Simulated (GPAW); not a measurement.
# Settings that the conductance of a C4 chain between two Cr chains needs, part 2 of 3

Aim: the cheapest settings that leave the conductance of a C4 chain between two Cr chains unchanged.

GPAW 26.7.0; GPAW LCAO, PAW setups; Landauer transmission from Green's functions with principal layers (ASE), zero bias.

So far, conductance (G₀): step 2 (the reference run) 0.933; step 3 (varying the width of the vacuum box) 0.900; step 4 (varying the width of the vacuum box, box 6 × 6 Å) 0.897; step 5 (varying the width of the vacuum box, box 7.5 × 7.5 Å) 0.927.

## (6) Varying the width of the vacuum box, box 11 × 11 Å

The cell differs from the one that the last finished run ended in (a 7.500 → 11.000 Å, b 7.500 → 11.000 Å).

The input, run.py:

```python
import json
import numpy as np
from ase import Atoms
from ase.transport.calculators import TransportCalculator
from gpaw import GPAW, FermiDirac
from gpaw.lcao.tools import get_lcao_hamiltonian
from scipy.linalg import eigh

# The junction with lead layers at both ends, along the third cell vector
device = Atoms(
    ['Cr', 'Cr', 'Cr', 'Cr', 'Cr', 'C', 'C', 'C', 'C', 'Cr', 'Cr', 'Cr', 'Cr', 'Cr'],
    positions=[
        [5.50000, 5.50000, 1.20000],
        [5.50000, 5.50000, 3.60000],
        [5.50000, 5.50000, 6.00000],
        [5.50000, 5.50000, 8.40000],
        [5.50000, 5.50000, 10.80000],
        [5.50000, 5.50000, 12.55990],
        [5.50000, 5.50000, 13.78990],
        [5.50000, 5.50000, 15.12990],
        [5.50000, 5.50000, 16.35990],
        [5.50000, 5.50000, 18.11980],
        [5.50000, 5.50000, 20.51980],
        [5.50000, 5.50000, 22.91980],
        [5.50000, 5.50000, 25.31980],
        [5.50000, 5.50000, 27.71980]],
    cell=[[11.0, 0.0, 0.0], [0.0, 11.0, 0.0], [0.0, 0.0, 28.9198]],
    pbc=True,
    magmoms=[4.0, 4.0, 4.0, 4.0, 4.0, 0.0, 0.0, 0.0, 0.0, 4.0, 4.0, 4.0, 4.0, 4.0])

# One principal layer of the lead: the first 3 atoms of the device
lead = Atoms(
    ['Cr', 'Cr', 'Cr'],
    positions=[
        [5.50000, 5.50000, 1.20000],
        [5.50000, 5.50000, 3.60000],
        [5.50000, 5.50000, 6.00000]],
    cell=[[11.0, 0.0, 0.0], [0.0, 11.0, 0.0], [0.0, 0.0, 7.2]],
    pbc=True,
    magmoms=[4.0, 4.0, 4.0])

settings = dict(mode='lcao', basis='dzp', xc='PBE', h=0.18,
                occupations=FermiDirac(0.1), maxiter=250,
                mixer=dict(beta=0.05, nmaxold=8, weight=100.0),
                convergence=dict(density=0.0001))
energies = np.arange(-2, 2 + 1e-9, 0.05)
eta = 0.0001
n1, n2 = 1, 1
# k and -k transmit alike, so half of the mesh across the current serves
mesh = [(i, j) for i in range(n1) for j in range(n2) if (i, j) <= (-i % n1, -j % n2)]
weights = np.array([1 if (i, j) == (-i % n1, -j % n2) else 2 for i, j in mesh]) / (n1 * n2)

# [... helper functions left out ...]
fermi_lead = ground_state(lead, (1, 1, 16), 'lead.txt')
fermi_device = ground_state(device, (1, 1, 3), 'device.txt')
# [... loop over the mesh left out, but for ...]
        # Shift the lead onto the potential of the device's first layer
        shift = ((H[:, 0, 0] - H0[:, 0, 0]) / S0[0, 0]).real.mean()
# [...]
kT = 8.617333e-5 * 77
bias = [0.1, 0.2, 0.5, 1.0, 1.5, 2.0]
# [... integrals and printing left out ...]
```

On the command line:

```sh
OMP_NUM_THREADS=1 OPENBLAS_NUM_THREADS=2 python run.py
```

Run time: 3.1 min. Hardware: 2 threads of Intel Xeon 6975P-C (Granite Rapids), shared host; peak memory 2.1 GiB.

Each spin. The transmission, zone mean by energy, zero at the Fermi level:

```
energy (eV)  T, spin up  T, spin down
      -2.00        1.84        2.5e-4
      -1.90        1.88        3.1e-4
      -1.80        1.91        3.5e-4
      -1.70        1.93        3.8e-4
      -1.55        1.95        3.9e-4
      -1.45        1.96        3.8e-4
      -1.35        1.98        3.5e-4
      -1.25        1.99        3.5e-4
      -1.15        2.00        3.4e-4
      -1.05        2.00        3.3e-4
      -0.90        1.99        3.2e-4
      -0.80        1.99        3.1e-4
      -0.70        1.98        3.1e-4
      -0.60        1.98        3.1e-4
      -0.50        1.97        3.2e-4
      -0.40        1.97        3.2e-4
      -0.25        1.94        3.2e-4
      -0.15        1.92        3.2e-4
      -0.05        1.88        3.2e-4
       0.00        1.86        3.2e-4
       0.05        1.85        3.2e-4
       0.15        1.82        3.1e-4
       0.25     0.00345        3.0e-4
       0.40     0.00342          1.64
       0.50     0.00342          1.85
       0.60     0.00342          1.93
       0.70     0.00343          1.97
       0.80     0.00345          1.98
       0.90     0.00346          1.98
       1.05     0.00348          1.95
       1.15     0.00349          1.93
       1.25     0.00350          1.91
       1.35     0.00351          1.91
       1.45     0.00352          1.92
       1.55     0.00352          1.93
       1.70     0.00354          1.96
       1.80     0.00354          1.97
       1.90     0.00355          1.98
       2.00     0.00356          1.99
```

The conductance equals that of the base run to 0.2 %.

## (7) Width of the vacuum box, box 13 × 13 Å

The cell differs from the one that the last finished run ended in (a 11.000 → 13.000 Å, b 11.000 → 13.000 Å).

run.py: that of step 6 with these lines changed.

```diff
@@ -12,17 +12,17 @@
     positions=[
-        [5.50000, 5.50000, 1.20000],
-        [5.50000, 5.50000, 3.60000],
-        [5.50000, 5.50000, 6.00000],
-        [5.50000, 5.50000, 8.40000],
-        [5.50000, 5.50000, 10.80000],
-        [5.50000, 5.50000, 12.55990],
-        [5.50000, 5.50000, 13.78990],
-        [5.50000, 5.50000, 15.12990],
-        [5.50000, 5.50000, 16.35990],
-        [5.50000, 5.50000, 18.11980],
-        [5.50000, 5.50000, 20.51980],
-        [5.50000, 5.50000, 22.91980],
-        [5.50000, 5.50000, 25.31980],
-        [5.50000, 5.50000, 27.71980]],
-    cell=[[11.0, 0.0, 0.0], [0.0, 11.0, 0.0], [0.0, 0.0, 28.9198]],
+        [6.50000, 6.50000, 1.20000],
+        [6.50000, 6.50000, 3.60000],
+        [6.50000, 6.50000, 6.00000],
+        [6.50000, 6.50000, 8.40000],
+        [6.50000, 6.50000, 10.80000],
+        [6.50000, 6.50000, 12.55990],
+        [6.50000, 6.50000, 13.78990],
+        [6.50000, 6.50000, 15.12990],
+        [6.50000, 6.50000, 16.35990],
+        [6.50000, 6.50000, 18.11980],
+        [6.50000, 6.50000, 20.51980],
+        [6.50000, 6.50000, 22.91980],
+        [6.50000, 6.50000, 25.31980],
+        [6.50000, 6.50000, 27.71980]],
+    cell=[[13.0, 0.0, 0.0], [0.0, 13.0, 0.0], [0.0, 0.0, 28.9198]],
     pbc=True,
@@ -34,6 +34,6 @@
     positions=[
-        [5.50000, 5.50000, 1.20000],
-        [5.50000, 5.50000, 3.60000],
-        [5.50000, 5.50000, 6.00000]],
-    cell=[[11.0, 0.0, 0.0], [0.0, 11.0, 0.0], [0.0, 0.0, 7.2]],
+        [6.50000, 6.50000, 1.20000],
+        [6.50000, 6.50000, 3.60000],
+        [6.50000, 6.50000, 6.00000]],
+    cell=[[13.0, 0.0, 0.0], [0.0, 13.0, 0.0], [0.0, 0.0, 7.2]],
     pbc=True,
```

It took 4.3 min on 2 threads; peak memory 2.9 GiB.

Each spin. Table of transmission, zone mean by energy, zero at the Fermi level:

```
energy (eV)  T, spin up  T, spin down
      -2.00        1.84        2.5e-4
      -1.90        1.89        3.1e-4
      -1.80        1.92        3.5e-4
      -1.70        1.94        3.8e-4
      -1.55        1.95        3.9e-4
      -1.45        1.96        3.8e-4
      -1.35        1.97        3.7e-4
      -1.25        1.99        3.6e-4
      -1.15        2.00        3.4e-4
      -1.05        2.00        3.3e-4
      -0.90        1.99        3.2e-4
      -0.80        1.99        3.2e-4
      -0.70        1.98        3.1e-4
      -0.60        1.98        3.1e-4
      -0.50        1.98        3.2e-4
      -0.40        1.97        3.2e-4
      -0.25        1.95        3.2e-4
      -0.15        1.92        3.3e-4
      -0.05        1.88        3.3e-4
       0.00        1.86        3.2e-4
       0.05        1.85        3.2e-4
       0.15        1.92        3.1e-4
       0.25     0.00345        3.0e-4
       0.40     0.00343          1.34
       0.50     0.00343          1.86
       0.60     0.00344          1.91
       0.70     0.00345          1.96
       0.80     0.00347          1.98
       0.90     0.00348          1.98
       1.05     0.00350          1.95
       1.15     0.00351          1.92
       1.25     0.00352          1.90
       1.35     0.00352          1.90
       1.45     0.00353          1.91
       1.55     0.00354          1.93
       1.70     0.00355          1.96
       1.80     0.00356          1.97
       1.90     0.00357          1.98
       2.00     0.00357          1.99
```

The conductance, 0.929 G₀, lies 0.4 % below that of the base run.

## (8) Convergence in the width of the vacuum box

The runs and the base run on one axis.

This step: convergence of the conductance (GPAW 26.7.0).

Conductance against width of the vacuum box:

```
width of the vacuum box (Å)  conductance (G₀)
                       5.00             0.900
                       6.00             0.897
                       7.50             0.927
                       9.00             0.933
                      11.00             0.932
                      13.00             0.929
```

## (9) Periods in a principal layer

A principal layer must be long enough that orbitals couple only to the neighbouring layers.

This step: GPAW LCAO, PAW setups; Landauer transmission from Green's functions with principal layers (ASE), zero bias (GPAW 26.7.0).

The input, run.py:

```python
import json
import numpy as np
from ase import Atoms
from ase.transport.calculators import TransportCalculator
from gpaw import GPAW, FermiDirac
from gpaw.lcao.tools import get_lcao_hamiltonian
from scipy.linalg import eigh

# The junction with lead layers at both ends, along the third cell vector
device = Atoms(
    ['Cr', 'Cr', 'Cr', 'Cr', 'Cr', 'C', 'C', 'C', 'C', 'Cr', 'Cr', 'Cr', 'Cr', 'Cr'],
    positions=[
        [4.50000, 4.50000, 1.20000],
        [4.50000, 4.50000, 3.60000],
        [4.50000, 4.50000, 6.00000],
        [4.50000, 4.50000, 8.40000],
        [4.50000, 4.50000, 10.80000],
        [4.50000, 4.50000, 12.55990],
        [4.50000, 4.50000, 13.78990],
        [4.50000, 4.50000, 15.12990],
        [4.50000, 4.50000, 16.35990],
        [4.50000, 4.50000, 18.11980],
        [4.50000, 4.50000, 20.51980],
        [4.50000, 4.50000, 22.91980],
        [4.50000, 4.50000, 25.31980],
        [4.50000, 4.50000, 27.71980]],
    cell=[[9.0, 0.0, 0.0], [0.0, 9.0, 0.0], [0.0, 0.0, 28.9198]],
    pbc=True,
    magmoms=[4.0, 4.0, 4.0, 4.0, 4.0, 0.0, 0.0, 0.0, 0.0, 4.0, 4.0, 4.0, 4.0, 4.0])

# One principal layer of the lead: the first 1 atoms of the device
lead = Atoms(
    ['Cr'],
    positions=[
        [4.50000, 4.50000, 1.20000]],
    cell=[[9.0, 0.0, 0.0], [0.0, 9.0, 0.0], [0.0, 0.0, 2.4]],
    pbc=True,
    magmoms=[4.0])

settings = dict(mode='lcao', basis='dzp', xc='PBE', h=0.18,
                occupations=FermiDirac(0.1), maxiter=250,
                mixer=dict(beta=0.05, nmaxold=8, weight=100.0),
                convergence=dict(density=0.0001))
energies = np.arange(-2, 2 + 1e-9, 0.05)
eta = 0.0001
n1, n2 = 1, 1
# k and -k transmit alike, so half of the mesh across the current serves
mesh = [(i, j) for i in range(n1) for j in range(n2) if (i, j) <= (-i % n1, -j % n2)]
weights = np.array([1 if (i, j) == (-i % n1, -j % n2) else 2 for i, j in mesh]) / (n1 * n2)

# [... helper functions left out ...]
fermi_lead = ground_state(lead, (1, 1, 46), 'lead.txt')
fermi_device = ground_state(device, (1, 1, 3), 'device.txt')
# [... loop over the mesh left out, but for ...]
        # Shift the lead onto the potential of the device's first layer
        shift = ((H[:, 0, 0] - H0[:, 0, 0]) / S0[0, 0]).real.mean()
# [...]
kT = 8.617333e-5 * 77
bias = [0.1, 0.2, 0.5, 1.0, 1.5, 2.0]
# [... integrals and printing left out ...]
```

The job ended after 2.4 min (2 threads; peak memory 1.6 GiB).

The run ended with an error.

The program's message: “LinAlgError: The leading minor of order 14 of B is not positive definite. The factorization of B could not be completed and no eigenvalues or eigenvectors were computed.”

## (10) Periods in a principal layer

run.py: that of step 9 with these lines changed.

```diff
@@ -30,10 +30,11 @@
 
-# One principal layer of the lead: the first 1 atoms of the device
+# One principal layer of the lead: the first 2 atoms of the device
 lead = Atoms(
-    ['Cr'],
+    ['Cr', 'Cr'],
     positions=[
-        [4.50000, 4.50000, 1.20000]],
-    cell=[[9.0, 0.0, 0.0], [0.0, 9.0, 0.0], [0.0, 0.0, 2.4]],
+        [4.50000, 4.50000, 1.20000],
+        [4.50000, 4.50000, 3.60000]],
+    cell=[[9.0, 0.0, 0.0], [0.0, 9.0, 0.0], [0.0, 0.0, 4.8]],
     pbc=True,
-    magmoms=[4.0])
+    magmoms=[4.0, 4.0])
 
@@ -51,3 +52,3 @@
 # [... helper functions left out ...]
-fermi_lead = ground_state(lead, (1, 1, 46), 'lead.txt')
+fermi_lead = ground_state(lead, (1, 1, 23), 'lead.txt')
 fermi_device = ground_state(device, (1, 1, 3), 'device.txt')
```

Wall time 2.5 min (2 threads); peak memory 1.7 GiB.

Numbers from this step:

* conductance: 0.9369 G₀
* largest coupling past the next principal layer: 0.02086 eV
* largest misfit of the first principal layer: 0.04811 eV
* shift that aligns the lead: 0.001579 eV
* basis functions of a principal layer: 30
* transmission at the Fermi level, spin up: 1.875
* transmission at the Fermi level, spin down: 2.36e-4

Each spin. The transmission, zone mean by energy, zero at the Fermi level:

```
energy (eV)  T, spin up  T, spin down
     -2.000        1.85        2.5e-4
     -1.800        1.91        3.6e-4
     -1.600        1.94        3.9e-4
     -1.400        1.97        3.7e-4
     -1.200        1.99        3.3e-4
     -1.050        2.00        3.1e-4
     -1.000        2.00        3.1e-4
     -0.800        1.99        3.0e-4
     -0.600        1.97        3.0e-4
     -0.400        1.95        3.2e-4
     -0.200        1.92        1.9e-8
      0.000        1.87        2.4e-4
      0.200     0.00368        2.5e-4
      0.400     0.00362          1.86
      0.600     0.00362          1.95
      0.800     0.00363          1.99
      1.000     0.00363          1.97
      1.200     0.00361          1.93
      1.400     0.00356          1.92
      1.600     0.00349          1.94
      1.800     0.00341          1.97
      2.000     0.00330          1.99
```

Not self-consistent under bias; the bias window is split evenly. The current through one cell, from the zero-bias transmission by bias:

```
bias (V)  current through one cell, from the zero-bias transmission (μA)
   0.100                                                            7.25
   0.200                                                            14.4
   0.500                                                            29.3
   1.000                                                            55.9
   1.500                                                            93.9
   2.000                                                             132
```

The conductance, 0.937 G₀, lies 0.4 % above that of the base run. Couplings past the next layer reach 0.021 eV, too large to drop without error; the matrix elements of the cell's first layer differ from the bulk lead's by up to 0.048 eV. That layer keeps its own values in the calculation, and only beyond it is the lead taken as perfect.

## (11) Periods in a principal layer

run.py: that of step 10 with these lines changed.

```diff
@@ -30,11 +30,13 @@
 
-# One principal layer of the lead: the first 2 atoms of the device
+# One principal layer of the lead: the first 4 atoms of the device
 lead = Atoms(
-    ['Cr', 'Cr'],
+    ['Cr', 'Cr', 'Cr', 'Cr'],
     positions=[
         [4.50000, 4.50000, 1.20000],
-        [4.50000, 4.50000, 3.60000]],
-    cell=[[9.0, 0.0, 0.0], [0.0, 9.0, 0.0], [0.0, 0.0, 4.8]],
+        [4.50000, 4.50000, 3.60000],
+        [4.50000, 4.50000, 6.00000],
+        [4.50000, 4.50000, 8.40000]],
+    cell=[[9.0, 0.0, 0.0], [0.0, 9.0, 0.0], [0.0, 0.0, 9.6]],
     pbc=True,
-    magmoms=[4.0, 4.0])
+    magmoms=[4.0, 4.0, 4.0, 4.0])
 
@@ -52,3 +54,3 @@
 # [... helper functions left out ...]
-fermi_lead = ground_state(lead, (1, 1, 23), 'lead.txt')
+fermi_lead = ground_state(lead, (1, 1, 12), 'lead.txt')
 fermi_device = ground_state(device, (1, 1, 3), 'device.txt')
```

Elapsed: 2.5 min, on 2 threads; peak memory 1.8 GiB.

Each spin. Transmission, zone mean against energy, zero at the Fermi level:

```
energy (eV)  T, spin up  T, spin down
      -2.00        1.85        2.5e-4
      -1.85        1.90        3.3e-4
      -1.70        1.93        3.8e-4
      -1.60        1.94        3.8e-4
      -1.45        1.97        3.7e-4
      -1.30        1.99        3.5e-4
      -1.15        2.00        3.4e-4
      -1.05        2.00        3.3e-4
      -0.90        1.99        3.2e-4
      -0.75        1.98        3.1e-4
      -0.60        1.97        3.1e-4
      -0.50        1.96        3.1e-4
      -0.35        1.95        3.2e-4
      -0.20        1.92        3.2e-4
      -0.05        1.89        3.2e-4
       0.00        1.87        3.2e-4
       0.05        1.84        3.2e-4
       0.20     0.00348        3.0e-4
       0.35     0.00340        2.8e-4
       0.50     0.00339          1.86
       0.60     0.00339          1.95
       0.75     0.00340          1.99
       0.90     0.00342          1.98
       1.05     0.00344          1.96
       1.15     0.00346          1.94
       1.30     0.00348          1.92
       1.45     0.00349          1.93
       1.60     0.00351          1.94
       1.70     0.00352          1.96
       1.85     0.00353          1.98
       2.00     0.00354          1.99
```

The conductance equals that of the base run to 0.2 %. Couplings past the next layer reach 1.2e-15 eV, small enough to drop; the matrix elements of the cell's first layer differ from the bulk lead's by up to 0.11 eV. That layer keeps its own values in the calculation, and only beyond it is the lead taken as perfect.

## (12) Convergence in the periods in a principal layer

This step: convergence of the conductance (GPAW 26.7.0).

Conductance against periods in a principal layer:

```
periods in a principal layer  conductance (G₀)
                       2.000             0.937
                       3.000             0.933
                       4.000             0.933
```

## (13) Broadening: eta = 1e-06

The broadening keeps the Green's functions finite; too large a value absorbs electrons where channels are open and leaks them where none are.

This step: GPAW LCAO, PAW setups; Landauer transmission from Green's functions with principal layers (ASE), zero bias (GPAW 26.7.0).

run.py: that of step 11 with these lines changed.

```diff
@@ -30,5 +30,5 @@
 
-# One principal layer of the lead: the first 4 atoms of the device
+# One principal layer of the lead: the first 3 atoms of the device
 lead = Atoms(
-    ['Cr', 'Cr', 'Cr', 'Cr'],
+    ['Cr', 'Cr', 'Cr'],
     positions=[
@@ -36,7 +36,6 @@
         [4.50000, 4.50000, 3.60000],
-        [4.50000, 4.50000, 6.00000],
-        [4.50000, 4.50000, 8.40000]],
-    cell=[[9.0, 0.0, 0.0], [0.0, 9.0, 0.0], [0.0, 0.0, 9.6]],
+        [4.50000, 4.50000, 6.00000]],
+    cell=[[9.0, 0.0, 0.0], [0.0, 9.0, 0.0], [0.0, 0.0, 7.2]],
     pbc=True,
-    magmoms=[4.0, 4.0, 4.0, 4.0])
+    magmoms=[4.0, 4.0, 4.0])
 
@@ -47,3 +46,3 @@
 energies = np.arange(-2, 2 + 1e-9, 0.05)
-eta = 0.0001
+eta = 1e-06
 n1, n2 = 1, 1
@@ -54,3 +53,3 @@
 # [... helper functions left out ...]
-fermi_lead = ground_state(lead, (1, 1, 12), 'lead.txt')
+fermi_lead = ground_state(lead, (1, 1, 16), 'lead.txt')
 fermi_device = ground_state(device, (1, 1, 3), 'device.txt')
```

The job ended after 2.4 min (2 threads; peak memory 1.7 GiB).

Numbers from this step:

```
conductance                                    : 0.9351 G₀
largest coupling past the next principal layer : 4.63e-5 eV
largest misfit of the first principal layer    : 0.06097 eV
shift that aligns the lead                     : 0.006652 eV
basis functions of a principal layer           : 45
transmission at the Fermi level, spin up       : 1.871
```

Each spin. Transmission, zone mean against energy, zero at the Fermi level:

```
energy (eV)  T, spin up  T, spin down
      -2.00        1.85        2.5e-4
      -1.85        1.90        3.3e-4
      -1.70        1.93        3.8e-4
      -1.60        1.95        3.8e-4
      -1.45        1.97        3.7e-4
      -1.30        1.99        3.5e-4
      -1.15        2.00        3.4e-4
      -1.05        2.00        3.3e-4
      -0.90        2.00        3.2e-4
      -0.75        1.99        3.1e-4
      -0.60        1.98        3.1e-4
      -0.50        1.97        3.1e-4
      -0.35        1.95        3.2e-4
      -0.20        1.93        3.2e-4
      -0.05        1.89        3.2e-4
       0.00        1.87        3.2e-4
       0.05        1.84        3.2e-4
       0.20     0.00346        3.0e-4
       0.35     0.00340        2.8e-4
       0.50     0.00339          1.86
       0.60     0.00339          1.95
       0.75     0.00341          1.99
       0.90     0.00343          1.99
       1.05     0.00345          1.96
       1.15     0.00346          1.94
       1.30     0.00348          1.92
       1.45     0.00349          1.93
       1.60     0.00351          1.95
       1.70     0.00352          1.96
       1.85     0.00353          1.98
       2.00     0.00354          1.99
```

Not self-consistent under bias; the bias window is split evenly. The current through one cell, from the zero-bias transmission by bias:

```
bias (V)  current through one cell, from the zero-bias transmission (μA)
   0.100                                                            7.24
   0.200                                                            14.4
   0.500                                                            29.4
   1.000                                                            56.1
   1.500                                                            94.2
   2.000                                                             133
```

The conductance, 0.935 G₀, lies 0.2 % above that of the base run.

(Continued in part 3 of 3.)

[Logs are printed without paths, hosts, clocks, repeated set-up lines and the standing remarks that a program may print on its own settings, such as how far it seeks lower states.]

[Hosts, paths, dates, database ids (printed as entryN), source tags and the programs' standing remarks are cut or masked in the printed files.]
